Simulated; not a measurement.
Records of electronic-structure calculations.

### 1T-HgI2 monolayer in a perpendicular field

The cell holds 3 atoms: 2 I and 1 Hg. Its edges and angles: a = 4.188 Å, b = 4.188 Å, c = 21.487 Å, α = 90.0°, β = 90.0°, γ = 120.0°. Vacuum lies along c.

```xyz
3
Lattice="4.1878 0.0000 0.0000 -2.0939 3.6268 0.0000 0.0000 0.0000 21.4868" Properties=species:S:1:pos:R:3
I     2.0939    1.2089    9.0000
Hg    0.0000    0.0000   10.7434
I     0.0000    2.4178   12.4868
```

- method: plane-wave DFT, PBEsol-D3(BJ), built-in PAW (and 3 further levels or steps)
- program: unnamed code
- settings of one run: cutoff 420 eV, 18×18×1 k-mesh, smearing width 0.05 eV, 1 layers, stack 1T-HgI2 monolayer
- cost: 11 runs, 7.8 min in all on 4 threads of Arm Neoverse V2, shared host (the runs of this entry)
- notes: The program’s warnings: xc potential rough in thin density. Semilocal functionals give gaps that are too small, and excitons are not included.
- gap without field: 1.29 eV
- ionisation energy, upper face: 5.91 eV
- electron affinity, upper face: 4.62 eV
- equivalent conductor thickness, atoms held: 5.64 Å

The induced dipole equals that of a perfect conductor 5.64 Å thick, while the outer atoms lie 3.49 Å apart; an out-of-plane ε follows only once a thickness t is chosen, by 1 − 1/ε = 5.64 Å / t. The gap stays within 0.01 eV of 1.29 eV over the fields run, up to 0.35 V/Å in size.

[Logs are printed without paths, hosts, clocks, repeated set-up lines and the standing remarks that a program may print on its own settings, such as how far it seeks lower states.]

[Hosts, paths, dates, database ids (printed as entryN), source tags and the programs' standing remarks are cut or masked in the printed files.]

[Maps of the electrostatic potential energy from the program leave out the sawtooth potential of an applied field or a dipole correction, so their vacuum need not be flat; planar profiles and work functions include it.]
